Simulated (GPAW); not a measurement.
Entries from a set of simulations; values are calculated unless marked as measured.

```json
{"subject": "The basis that the transmission of a Sn chain with a Ti atom bridging one bond needs", "lattice_ang": [[9.0, 0.0, 0.0], [0.0, 9.0, 0.0], [0.0, 0.0, 27.7]], "atoms": [["Sn", 0.5, 0.5, 0.0496], ["Sn", 0.5, 0.5, 0.1489], ["Sn", 0.5, 0.5, 0.2482], ["Sn", 0.5, 0.5, 0.3475], ["Sn", 0.5, 0.5, 0.4468], ["Ti", 0.7225, 0.5, 0.5], ["Sn", 0.5, 0.5, 0.5532], ["Sn", 0.5, 0.5, 0.6525], ["Sn", 0.5, 0.5, 0.7518], ["Sn", 0.5, 0.5, 0.8511], ["Sn", 0.5, 0.5, 0.9504]], "method": "GPAW LCAO, PAW setups; Landauer transmission from Green's functions with principal layers (ASE), zero bias (and 1 further level or step)", "program": "GPAW 26.7.0", "settings_of_one_run": "DZP basis, PBE, grid spacing 0.2 Å, smearing width 0.1 eV, energies (-3, 3, 0.075) eV, broadening 0.0001 eV, 1×1×3 SCF mesh, 14 k-points along the leads, period 8.25 Å, temperature 500 K, bias (0.1, 0.2, 0.5, 1, 1.5, 2) V", "cost": "6 runs, 9.5 min in all on 1 thread of Arm Neoverse N1, shared host (the runs of this entry)", "notes": "The geometry was built from estimated bond lengths and not relaxed, so the numbers describe this model structure. The run had no spin polarisation, so a magnetic state, which chains and small molecules with open shells often have, wasn’t tested. Spin-orbit coupling is left out, which matters for the heavy atoms here. The currents use the zero-bias T(E) throughout, which holds only while the bias is small against the distance to the nearest feature.", "results": {"conductance": "1.65 G₀", "transmission_at_the_fermi_level_mean_of_the_spins": "1.68"}}
```

[Logs are printed without paths, hosts, clocks, repeated set-up lines and the standing remarks that a program may print on its own settings, such as how far it seeks lower states.]

[Hosts, paths, dates, database ids (printed as entryN), source tags and the programs' standing remarks are cut or masked in the printed files.]
